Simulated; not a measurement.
# Stack of 1T-SnBr2 under TiSi2P4, upper layer turned by 180° in a perpendicular field

What dipole does a perpendicular field induce in the stack of 1T-SnBr2 under TiSi2P4, upper layer turned by 180°, and does the gap follow? A positive field points along +c.

Program: an electronic-structure code. Level of theory: plane-wave DFT, PBE-D4, built-in PAW, in the first sound run; inputs show where later runs differ. Results are calculated unless marked as measured.

This is a report of a sequence of runs, with most program output left out.

### Step 1. The starting structure

The cell holds 10 atoms: 2 Br, 1 Sn, 4 P, 2 Si and 1 Ti. Its edges and angles: a = 3.507 Å, b = 3.507 Å, c = 60.377 Å, α = 90.0°, β = 90.0°, γ = 120.0°. Regions: layer 1: 1T-SnBr2, 3 atoms (2 Br and 1 Sn); layer 2: TiSi2P4, 7 atoms (4 P, 2 Si and 1 Ti). Vacuum lies along c.

Structure file:

```cif
data_structure
_symmetry_space_group_name_H-M 'P 1'
_symmetry_Int_Tables_number 1
_cell_length_a 3.5072
_cell_length_b 3.5072
_cell_length_c 60.3772
_cell_angle_alpha 90.000
_cell_angle_beta 90.000
_cell_angle_gamma 120.000
_cell_volume 643.16
loop_
_atom_site_label
_atom_site_type_symbol
_atom_site_fract_x
_atom_site_fract_y
_atom_site_fract_z
_atom_site_occupancy
Br1 Br 0.66667 0.33333 0.37845 1
Sn2 Sn 0.00000 0.00000 0.40352 1
Br3 Br 0.33333 0.66667 0.42858 1
P4 P 0.33333 0.66667 0.48158 1
Si5 Si 0.00000 0.00000 0.49226 1
P6 P 0.00000 0.00000 0.52720 1
Ti7 Ti 0.33333 0.66667 0.55157 1
P8 P 0.00000 0.00000 0.57593 1
Si9 Si 0.00000 0.00000 0.61087 1
P10 P 0.33333 0.66667 0.62155 1
```

### Step 2. Relaxing the slab

The starting cell is a guess, so the in-plane lattice and the atoms are relaxed first, with the slab cut off from its images along the normal.

Contents of input.yaml:

```yaml
crystal:
  lattice:
    - [3.5071765, 0.0, 0.0]
    - [-1.75358825, 3.0373039446, 0.0]
    - [0.0, 0.0, 60.3772263907]
  atoms:
    - { symbol: Br, position: [0.6666666667, 0.3333333333, 0.378453953] }
    - { symbol: Sn, position: [0.0, 0.0, 0.4035190222] }
    - { symbol: Br, position: [0.3333333333, 0.6666666667, 0.4285840914] }
    - { symbol: P, position: [0.3333333333, 0.6666666667, 0.4815842073] }
    - { symbol: Si, position: [0.0, 0.0, 0.4922577308] }
    - { symbol: P, position: [0.0, 0.0, 0.5272046822] }
    - { symbol: Ti, position: [0.3333333333, 0.6666666667, 0.5515651272] }
    - { symbol: P, position: [0.0, 0.0, 0.5759255721] }
    - { symbol: Si, position: [0.0, 0.0, 0.6108725236] }
    - { symbol: P, position: [0.3333333333, 0.6666666667, 0.621546047] }
  periodic: [true, true, false]
kpoints:
  mp_grid: { grid: [12, 12, 1] }
hamiltonian:
  xc: pbe
  dispersion: d4
scf:
  occupations: { method: fermi_dirac, width: 0.05 }
  convergence: { dr2_threshold: 1.0e-09 }
relax:
  f_tol: 0.004
  max_steps: 90
  cell: {}
output:
  write_potential: true
  write_density: true
  volumetric_format: npy
```

On the command line:

```sh
dft run input.yaml --threads 4 --pin off --max-ram 12288MiB --backend cpu --events-out ev --progress --plain --runs-dir out
```

The job ended after 3.2 min (4 threads of Intel Xeon Platinum 8488C (Sapphire Rapids), shared host; peak memory 1.4 GiB; 12 min of CPU time).

The steps of the relaxation:

| step | energy less that of the first step (eV) | largest force component (eV/Å) | volume (Å³) |
| --- | --- | --- | --- |
| 1 | 0.0000 | 5.8090 | 643.16 |
| 2 | -2.7371 | 3.3227 | 656.78 |
| 3 | -4.0043 | 1.7508 | 666.68 |
| 4 | -4.4818 | 0.8959 | 678.83 |
| 5 | -4.7309 | 0.4319 | 686.12 |
| 6 | -4.8804 | 0.1879 | 685.67 |
| 7 | -4.9685 | 0.0897 | 682.70 |
| 8 | -5.0026 | 0.1265 | 680.73 |
| 9 | -5.0071 | 0.0279 | 681.26 |
| 10 | -5.0073 | 0.0020 | 681.19 |
| 11 | -5.0073 | 0.0011 | 681.13 |
| 12* | -5.0095 | 0.0013 | 681.13 |

Relaxation steps marked * repeat the geometry before them on a plane-wave basis chosen anew for their cell, so energy and pressure can jump there.

Forces are held to the 6 operations that the run works with; a distortion that breaks them can't arise in this run.

| cell as run | before | after | change |
| --- | --- | --- | --- |
| a (Å) | 3.507 | 3.609 | +2.9 % |
| b (Å) | 3.507 | 3.609 | +2.9 % |

The atoms that moved most (Å, along periodic axes as changes of fractional coordinates times the final cell, across vacuum about the mean position):

| atom | dx | dy | dz | length |
| --- | --- | --- | --- | --- |
| Br1 | 0.000 | 0.000 | -1.477 | 1.477 |
| Sn2 | 0.000 | 0.000 | -0.922 | 0.922 |
| P10 | 0.000 | 0.000 | 0.771 | 0.771 |
| P6 | 0.000 | 0.000 | 0.481 | 0.481 |
| Si9 | 0.000 | 0.000 | 0.442 | 0.442 |
| Ti7 | 0.000 | 0.000 | 0.394 | 0.394 |
| Br3 | 0.000 | 0.000 | -0.361 | 0.361 |
| Si5 | 0.000 | 0.000 | 0.346 | 0.346 |

This step gave:

```yaml
energy_at_zero_smearing: -18391.4748 eV
```

The lattice constant a goes from 3.507 to 3.609 Å.

### Step 3. Single point, field 0, start network

A sawtooth potential applies the field, turning back in the middle of the vacuum. With the dipole correction the typed value is the field outside the slab. The induced dipole is small, so the SCF threshold is tight.

The cell differs from the one that the last finished run ended in (c 60.377 → 34.925 Å).

Contents of input.yaml:

```yaml
crystal:
  lattice:
    - [3.609215073, 0.0, 0.0]
    - [-1.8046075365, 3.1256719409, 0.0]
    - [0.0, 0.0, 34.9247460543]
  atoms:
    - { symbol: Br, position: [0.6666666667, 0.3333333333, 0.2576969346] }
    - { symbol: Sn, position: [0.0, 0.0, 0.3169262618] }
    - { symbol: Br, position: [0.3333333333, 0.6666666667, 0.3763205245] }
    - { symbol: P, position: [0.3333333333, 0.6666666667, 0.4787991933] }
    - { symbol: Si, position: [0.0, 0.0, 0.5066333335] }
    - { symbol: P, position: [0.0, 0.0, 0.5709157329] }
    - { symbol: Ti, position: [0.3333333333, 0.6666666667, 0.6105322172] }
    - { symbol: P, position: [0.0, 0.0, 0.6501533382] }
    - { symbol: Si, position: [0.0, 0.0, 0.7144459239] }
    - { symbol: P, position: [0.3333333333, 0.6666666667, 0.7423030654] }
kpoints:
  mp_grid: { grid: [18, 18, 1] }
  band_path:
    path: [[0, 0, 0], [0.5, 0, 0], [0.33333333, 0.33333333, 0], [0, 0, 0]]
    npoints: 16
hamiltonian:
  xc: pbe
  dispersion: d4
scf:
  occupations: { method: fermi_dirac, width: 0.02585 }
  convergence: { dr2_threshold: 1.0e-10 }
efield:
  axis: 3
  dipole_correction: true
  ramp_position: 0.97
  ramp_width: 0.06
  amplitude: 0
output:
  dos: { projected: true, e_range: [-6, 5] }
  bader: true
  write_potential: true
  write_density: true
  volumetric_format: npy
  elf: true
```

The job ended after 42 s (4 threads; peak memory 1.3 GiB).

This step gave:

```yaml
energy_at_zero_smearing: -18391.4777 eV
dipole_along_the_normal: 0.004477 e·Å
gap_along_the_path: 0.2514 eV
smallest_direct_gap_along_the_path: 0.6826 eV
step_between_the_vacuum_levels: -0.07181 eV
ionisation_energy_upper_face: 5.773 eV
electron_affinity_upper_face: 5.522 eV
ionisation_energy_lower_face: 5.845 eV
gap_the_smaller_of_path_and_mesh: 0.2514 eV
```

Running mean over a fixed 2.8 Å (it still follows the layers) of the planar mean; the ramp of the sawtooth is left out. Electron's electrostatic potential energy less the Fermi level against z:

z (Å), electron's electrostatic potential energy less the Fermi level (eV) and a bar from the least value:
```
        4       5.70 ##############################
        5       5.70 ##############################
        6       5.67 ##############################
        7       4.91 ############################
        8       0.11 #################
        9      -2.72 ##########
       10      -4.34 ######
       11      -2.32 ###########
       12      -4.15 #######
       13      -3.19 #########
       14      -0.66 ###############
       15       2.51 ######################
       16      -2.08 ###########
       17      -6.55 #
       18      -5.45 ###
       19      -3.92 #######
       20      -4.55 ######
       21      -6.89 
       22      -6.49 #
       23      -3.60 ########
       24      -4.30 ######
       25      -6.36 #
       26      -5.41 ####
       27       0.17 #################
       28       4.90 ############################
       29       5.59 ##############################
       30       5.63 ##############################
       31       5.63 ##############################
```

The density of states has structure finer than the step of the table below, so its rows give means over 0.25 eV, whole bins alone (the curve runs from -6 to 2.08 eV). Peaks (eV: height): -4.540: 13.2, -3.050: 14.7, -2.910: 14.3, -1.810: 12.3, -1.590: 15.7, -1.230: 18.9, -0.760: 13.0.

Density of states against energy, zero at the Fermi level of the run, which the smearing sets inside the gap; means over each step:

| energy (eV) | density of states (states/eV a cell) |
| --- | --- |
| -5.75 | 0.385 |
| -5.50 | 0.357 |
| -5.25 | 0.338 |
| -5.00 | 1.80 |
| -4.75 | 3.73 |
| -4.50 | 6.49 |
| -4.25 | 4.40 |
| -4.00 | 6.53 |
| -3.75 | 7.11 |
| -3.50 | 6.57 |
| -3.25 | 4.96 |
| -3.00 | 10.7 |
| -2.75 | 6.74 |
| -2.50 | 5.97 |
| -2.25 | 7.66 |
| -2.00 | 7.21 |
| -1.75 | 9.62 |
| -1.50 | 6.77 |
| -1.25 | 9.27 |
| -1.00 | 8.05 |
| -0.75 | 8.78 |
| -0.50 | 4.07 |
| -0.25 | 3.64 |
| 0.00 | 0.0357 |
| 0.25 | 1.87 |
| 0.50 | 3.48 |
| 0.75 | 1.98 |
| 1.00 | 0.423 |
| 1.25 | 1.55 |
| 1.50 | 3.68 |
| 1.75 | 5.30 |

Projected DOS per atom over height of the atomic layer and energy from the Fermi level. Layers: Br Sn Br P Si P Ti P Si P from below.

Ten even steps from '_' (0.00 states/eV) to '@' (2.64 states/eV), each cell a mean:
```
__::__....__@@__....
..==..__..__::__..__
__..________________
____________++______
____________@@______
____________..______
....::____......____
::..::--__======__--
==::--::__++**++__--
==__==::__::::::__::
++__++++..--::--..++
==__==::..--::--..::
==__==::..::..::..::
##..##--::::..::::--
==..--::......::..::
==..==::..::..::..::
==--++..............
....::::::::__::::..
......::::..__..::::
____________________
____________________
____________________
```
Columns: height of the atomic layer (Å) from 9 to 25.9 (not evenly spaced); rows upwards: energy from the Fermi level (eV) from -5.96 to 2.05.

Electronic bands along the path, in eV, zero at the Fermi level of the run, which the smearing sets inside the gap:

| point | band 31 | band 32 | band 33 | band 34 | band 35 | band 36 | band 37 | band 38 |
| --- | --- | --- | --- | --- | --- | --- | --- | --- |
| Γ | -0.87 | -0.26 | -0.15 | -0.15 | 0.89 | 2.42 | 2.51 | 2.56 |
| halfway | -1.02 | -0.78 | -0.75 | -0.35 | 0.50 | 1.85 | 1.93 | 2.22 |
| M | -1.35 | -1.25 | -1.06 | -0.58 | 0.11 | 1.15 | 1.39 | 1.42 |
| halfway | -1.80 | -1.26 | -1.07 | -0.67 | 0.57 | 1.37 | 1.75 | 2.06 |
| K | -2.28 | -1.19 | -1.16 | -0.46 | 0.94 | 1.54 | 1.68 | 1.73 |
| halfway | -1.16 | -0.86 | -0.79 | -0.34 | 0.49 | 2.19 | 2.22 | 2.43 |
| Γ | -0.87 | -0.26 | -0.15 | -0.15 | 0.89 | 2.42 | 2.51 | 2.56 |

ELF in the ca plane at fractional y = 1.000, with atoms of Sn and Si and P within 0.2 Å of it. It is the smooth field of the valence electrons, not physical close to the nuclei.

Ten even steps from '0' (0.00) to '9' (0.84), each cell a mean:
```
00000000000000000000013300132100000000024533
00000000000000001233222333332233210000236886
00000000000000013677742334323578741002567898
00000000000000136899973222225899973015787776
00000000000000136899974211126899973015887765
00000000000000125789863233324789862004677887
00000000000000012456532344432356531001357898
00000000000000000011113321232111100000125764
00000000000000000000013200032100000000013324
```
Columns run along c (16.0 Å, from fractional 0.06 to 0.52 of the cell), rows up along a (3.6 Å). Atoms in or near the plane, at fractional coordinates: Sn at (0.32, 0.00), Si at (0.51, 0.00).

Electrostatic potential energy in the ca plane at fractional y = 1.000, with atoms of Sn and Si and P within 0.2 Å of it. With pseudopotentials it is smooth inside the atoms' cores, unlike the true potential.

Values in eV, 5 rows by 16 columns, each cell a mean:
```
  7   7   7   7   7   7   6   3  -9  -6  -2   6   6   6   1 -16
  7   7   7   7   7   7   4   2  -2  -5   2   3   6   6   2  -2
  7   7   7   7   7   7   2   1   3   2   2   0   6   6   0   0
  7   7   7   7   7   7   5   3  -5  -9   2   4   6   6   2  -6
  7   7   7   7   7   7   6   3  -7  -1  -3   6   7   6   0 -18
```
Columns run along c (16.0 Å, from fractional 0.06 to 0.52 of the cell; values clipped at the 3rd and 97th percentile), rows up along a (3.6 Å). Atoms in or near the plane, at fractional coordinates: Sn at (0.32, 0.00), Si at (0.51, 0.00).

Valence density in the ca plane at fractional y = 1.000, with atoms of Sn and Si and P within 0.2 Å of it. It is the smooth field of the valence electrons, not physical close to the nuclei.

Ten steps, logarithmic in the rise over the least value, from '0' (0 e/Å³) to '9' (13 e/Å³), each cell a mean:
```
00000000000000000000013689742100000000011221
00000000000000000011112456531111000000012232
00000000000000000112211222211222100000112222
00000000000000000123221111111232210000122222
00000000000000001123321111111233210000122221
00000000000000000122221111111222210000112222
00000000000000000111111234321111100000012232
00000000000000000000112577632110000000012222
00000000000000000000013699852100000000011211
```
Columns run along c (16.0 Å, from fractional 0.06 to 0.52 of the cell), rows up along a (3.6 Å). Atoms in or near the plane, at fractional coordinates: Sn at (0.32, 0.00), Si at (0.51, 0.00).

The gap is 0.25 eV, with the valence edge 5.77 eV and the conduction edge 5.52 eV under the upper vacuum level.

### Step 4. Atoms held, field 0.1 V/Å

input.yaml: that of step 3 with these lines changed.

```diff
@@ -30,8 +30,6 @@
   dipole_correction: true
-  ramp_position: 0.97
-  ramp_width: 0.06
-  amplitude: 0
+  ramp_position: 0.9648
+  ramp_width: 0.0667
+  amplitude: 0.1
 output:
-  dos: { projected: true, e_range: [-6, 5] }
-  bader: true
   write_potential: true
@@ -39,2 +37 @@
   volumetric_format: npy
-  elf: true
```

Run time: 33 s. Hardware: 4 threads; peak memory 1.2 GiB.

The dipole is 0.115 e·Å, 0.110 e·Å from its value without field, and the gap 0.251 eV.

### Step 5. Atoms held, field -0.1 V/Å

input.yaml: that of step 4 with these lines changed.

```diff
@@ -32,3 +32,3 @@
   ramp_width: 0.0667
-  amplitude: 0.1
+  amplitude: -0.1
 output:
```

Elapsed: 30 s, on 4 threads; peak memory 1.2 GiB.

The dipole is -0.107 e·Å, -0.111 e·Å from its value without field, and the gap 0.196 eV.

### Step 6. Atoms held, field 0.2 V/Å

input.yaml: that of step 5 with these lines changed.

```diff
@@ -32,3 +32,3 @@
   ramp_width: 0.0667
-  amplitude: -0.1
+  amplitude: 0.2
 output:
```

Wall time 31 s (4 threads); peak memory 1.2 GiB.

The dipole is 0.225 e·Å, 0.221 e·Å from its value without field, and the gap 0.251 eV.

### Step 7. Atoms held, field -0.2 V/Å

input.yaml: that of step 6 with these lines changed.

```diff
@@ -32,3 +32,3 @@
   ramp_width: 0.0667
-  amplitude: 0.2
+  amplitude: -0.2
 output:
```

Run time: 31 s. Hardware: 4 threads; peak memory 1.2 GiB.

The dipole is -0.220 e·Å, -0.225 e·Å from its value without field, and the gap 0.138 eV.

### Step 8. Atoms held, field 0.35 V/Å

input.yaml: that of step 7 with these lines changed.

```diff
@@ -30,6 +30,8 @@
   dipole_correction: true
-  ramp_position: 0.9648
-  ramp_width: 0.0667
-  amplitude: -0.2
+  ramp_position: 0.948
+  ramp_width: 0.1003
+  amplitude: 0.35
 output:
+  dos: { projected: true, e_range: [-6, 5] }
+  bader: true
   write_potential: true
@@ -37 +39,2 @@
   volumetric_format: npy
+  elf: true
```

It took 51 s on 4 threads; peak memory 1.3 GiB; 3.4 min of CPU time.

The dipole is 0.390 e·Å, 0.386 e·Å from its value without field, and the gap 0.250 eV.

### Step 9. Response, atoms held

This step: plane-wave DFT, PBE-D4, built-in PAW; response to a field along the normal, atoms held.

The dipoles give the slope, and the difference of two potentials shows where the field is screened.

Numbers from this step:

```yaml
equivalent_conductor_thickness_p_eps_0ae: 17.79 Å
distance_between_the_outer_atoms: 16.92 Å
```

Dipole of the cell against applied field:

| applied field (V/Å) | dipole of the cell (e·Å) |
| --- | --- |
| -0.200 | -0.220 |
| -0.100 | -0.107 |
| 0.000 | 0.00448 |
| 0.100 | 0.115 |
| 0.200 | 0.225 |
| 0.350 | 0.390 |

Local field over the applied field, running mean. From the potentials at -0.1 and 0.1 V/Å; running mean over 2.5 Å. Table of local field over applied field by z:

| z (Å) | local field over applied field |
| --- | --- |
| 5 | 0.997 |
| 6 | 0.972 |
| 7 | 0.824 |
| 8 | 0.487 |
| 9 | 0.169 |
| 10 | 0.0590 |
| 11 | 0.0518 |
| 12 | 0.0376 |
| 13 | 0.0817 |
| 14 | 0.237 |
| 15 | 0.308 |
| 16 | 0.196 |
| 17 | 0.0588 |
| 18 | 0.0480 |
| 19 | 0.0522 |
| 20 | 0.0241 |
| 21 | 0.0131 |
| 22 | 0.0246 |
| 23 | 0.0455 |
| 24 | 0.0801 |
| 25 | 0.0693 |
| 26 | 0.150 |
| 27 | 0.466 |
| 28 | 0.802 |
| 29 | 0.965 |
| 30 | 0.996 |

Electrons, planar mean, per unit field. Induced electron density against z:

| z (Å) | induced electron density (e/Å³ per V/Å) |
| --- | --- |
| 4.5 | 4.0e-6 |
| 5.0 | 1.3e-5 |
| 5.5 | 4.1e-5 |
| 6.0 | 1.2e-4 |
| 6.5 | 3.6e-4 |
| 7.0 | 9.6e-4 |
| 7.5 | 0.00231 |
| 8.0 | 0.00378 |
| 8.5 | 0.00232 |
| 9.0 | 6.1e-4 |
| 9.5 | 2.9e-4 |
| 10.0 | -5.8e-4 |
| 10.5 | 2.7e-5 |
| 11.0 | 2.4e-4 |
| 11.5 | 1.8e-4 |
| 12.0 | 1.5e-4 |
| 12.5 | -1.4e-5 |
| 13.0 | -2.1e-4 |
| 13.5 | -0.00106 |
| 14.0 | -0.00224 |
| 14.5 | -0.00117 |
| 15.0 | 4.8e-4 |
| 15.5 | 0.00184 |
| 16.0 | 0.00177 |
| 16.5 | 3.8e-4 |
| 17.0 | 6.0e-4 |
| 17.5 | -3.4e-4 |
| 18.0 | -9.4e-4 |
| 18.5 | 3.0e-4 |
| 19.0 | 3.7e-4 |
| 19.5 | 1.7e-4 |
| 20.0 | 6.3e-4 |
| 20.5 | -3.5e-4 |
| 21.0 | -7.1e-4 |
| 21.5 | 4.2e-4 |
| 22.0 | 8.5e-4 |
| 22.5 | -7.7e-4 |
| 23.0 | -6.0e-4 |
| 23.5 | -2.1e-4 |
| 24.0 | -5.4e-4 |
| 24.5 | 7.1e-4 |
| 25.0 | 0.00109 |
| 25.5 | -7.3e-4 |
| 26.0 | -6.0e-4 |
| 26.5 | -0.00211 |
| 27.0 | -0.00354 |
| 27.5 | -0.00244 |
| 28.0 | -0.00114 |
| 28.5 | -4.5e-4 |
| 29.0 | -1.7e-4 |
| 29.5 | -5.7e-5 |
| 30.0 | -1.8e-5 |
| 30.5 | -5.7e-6 |

The smaller of the gaps on the path and on the k-mesh, counted as 0 under 0.03 eV. The gap by applied field:

| applied field (V/Å) | gap (eV) |
| --- | --- |
| -0.200 | 0.138 |
| -0.100 | 0.196 |
| 0.000 | 0.251 |
| 0.100 | 0.251 |
| 0.200 | 0.251 |
| 0.350 | 0.250 |

By hand: between -0.1 and 0.1 V/Å the dipole changes by 0.2218 e·Å, a slope of 1.109 e·Å²/V. A perfect conductor of thickness t has p = ε₀AEt, so t = 180.95 × 1.109 / 11.281 = 17.79 Å (e/ε₀ = 180.95 V·Å, A in Å²).

The induced dipole is that of a conductor 17.79 Å thick.

### Step 10. Relaxing in the field, field 0.1 V/Å

This step: plane-wave DFT, PBE-D4, built-in PAW.

Now the atoms may follow the field. A weak field makes forces of meV/Å to tens of meV/Å, so the force tolerance is set well below the usual one.

input.yaml: that of step 8 with these lines changed.

```diff
@@ -17,6 +17,3 @@
 kpoints:
-  mp_grid: { grid: [18, 18, 1] }
-  band_path:
-    path: [[0, 0, 0], [0.5, 0, 0], [0.33333333, 0.33333333, 0], [0, 0, 0]]
-    npoints: 16
+  mp_grid: { grid: [12, 12, 1] }
 hamiltonian:
@@ -30,8 +27,9 @@
   dipole_correction: true
-  ramp_position: 0.948
-  ramp_width: 0.1003
-  amplitude: 0.35
+  ramp_position: 0.9648
+  ramp_width: 0.0667
+  amplitude: 0.1
+relax:
+  f_tol: 0.001
+  max_steps: 60
 output:
-  dos: { projected: true, e_range: [-6, 5] }
-  bader: true
   write_potential: true
@@ -39,2 +37 @@
   volumetric_format: npy
-  elf: true
```

The job ended after 32 s (4 threads; peak memory 0.96 GiB).

Relaxation path:

| step | energy less that of the first step (eV) | largest force component (eV/Å) |
| --- | --- | --- |
| 1 | 0.0000 | 0.0297 |
| 2 | 0.0000 | 0.0316 |
| 3 | -0.0001 | 0.0021 |
| 4 | 0.0000 | 0.0194 |
| 5 | -0.0001 | 0.0001 |

Relaxation step 4 was tried and not accepted.

The run keeps the 6 symmetry operations that it works with, so distortions that break them were not tested.

The relaxed structure:

```xyz
10
Lattice="3.6092 0.0000 0.0000 -1.8046 3.1257 0.0000 0.0000 0.0000 34.9247" Properties=species:S:1:pos:R:3
Br    1.8046    1.0419    8.9942
Sn    0.0000    0.0000   11.0663
Br    0.0000    2.0838   13.1392
P     0.0000    2.0838   16.7235
Si    0.0000    0.0000   17.6958
P     0.0000    0.0000   19.9402
Ti    0.0000    2.0838   21.3247
P     0.0000    0.0000   22.7078
Si    0.0000    0.0000   24.9542
P     0.0000    2.0838   25.9262
```

Numbers from this step:

| Property | Result |
| --- | --- |
| energy at zero smearing | -18391.4835 eV |
| dipole along the normal | 0.1161 e·Å |

The relaxation took 5 steps and lowered the energy by 6.1e-5 eV; the largest force on the free atoms ends at 1.3e-4 eV/Å.

The dipole is 0.116 e·Å, 0.112 e·Å from its value without field, and the gap on the mesh 0.251 eV.

(Continued in part 2 of 2.)

[Logs are printed without paths, hosts, clocks, repeated set-up lines and the standing remarks that a program may print on its own settings, such as how far it seeks lower states.]

[Hosts, paths, dates, database ids (printed as entryN), source tags and the programs' standing remarks are cut or masked in the printed files.]

[Maps of the electrostatic potential energy from the program leave out the sawtooth potential of an applied field or a dipole correction, so their vacuum need not be flat; planar profiles and work functions include it.]

[The density of states shown here was stored with 400 of the rows of the run's finer table, so its peaks can read low, often by over a quarter, or be missed, and its means over a window can be off by a tenth or more.]
